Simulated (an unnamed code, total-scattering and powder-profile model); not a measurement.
## A powder scan of NiPbS3

Simulated profile: kinematic lines, pseudo-Voigt shape with a Gaussian part from the instrument and a Lorentzian part 0.9λ/(D cos θ) + 4ε tan θ from the sample; no absorption or asymmetry.

Set-up: Cu Kα1 X-rays, λ = 1.5406 Å; 5° to 80° in steps of 0.01°; instrument width H² = U tan²θ + V tan θ + W with U = 0.0207, V = -0.00442, W = 0.0105 deg²; strongest peak 10000 counts, Poisson noise, background 1 % of it at low angle. The phase is pure NiPbS3. A made-up structure: cell and coordinates come from a PBEsol relaxation of a made-up starting structure. Peaks picked from the smoothed scan:

```csv
2θ (°),height,FWHM (°)
19.670,21.8,0.108
27.951,100.0,0.110
34.408,38.6,0.112
39.942,42.3,0.118
44.896,10.7,0.120
49.456,34.5,0.129
57.771,22.4,0.135
61.635,4.7,0.139
65.381,12.0,0.146
68.993,10.1,0.147
72.531,6.1,0.156
76.014,1.9,0.151
79.437,11.6,0.165
```

Picked widths are read at half the prominence, so those of peaks with close neighbours or at the end of the range are artefacts.

**Task.** Index the well-separated peaks and refine the cell.

On cubic axes (1/d² = (h² + k² + l²)/a²) the peaks free of neighbours at other d are 19.670° = 100, 27.951° = 110, 34.408° = 111, 39.942° = 200, 44.896° = 210, 49.456° = 211, 57.771° = 220, 61.635° = 221+300, 65.381° = 310, 68.993° = 311, 72.531° = 222, 76.014° = 320, 79.437° = 321. Least squares on the picked positions gives a = 4.5106 Å, r.m.s. 0.0043° in 2θ.

The simulation used a = 4.5106 Å in Pm-3m, with microstrain 0.0002; 13 lines above 0.2 % of the strongest lie in the range and 13 maxima were picked. The fitted edges miss the true ones by up to 0.0000 Å.

In the true structure no condition holds for general hkl: the lattice is primitive. The space group sets no further condition on zones or rows. Absences alone leave P23, Pm-3, P432, P-43m and Pm-3m; intensities must choose among them.

Cost of the run (unnamed code, cell relaxation, PBEsol, spin-polarised, NiPbS3, 5 atoms, k-mesh 6×6×6, cutoff 420 eV): 20 s of wall time on 4 threads of Arm Neoverse V1, shared host.

[Logs are printed without paths, hosts, clocks, repeated set-up lines and the standing remarks that a program may print on its own settings, such as how far it seeks lower states.]

[A formula made up here can match a known compound.]
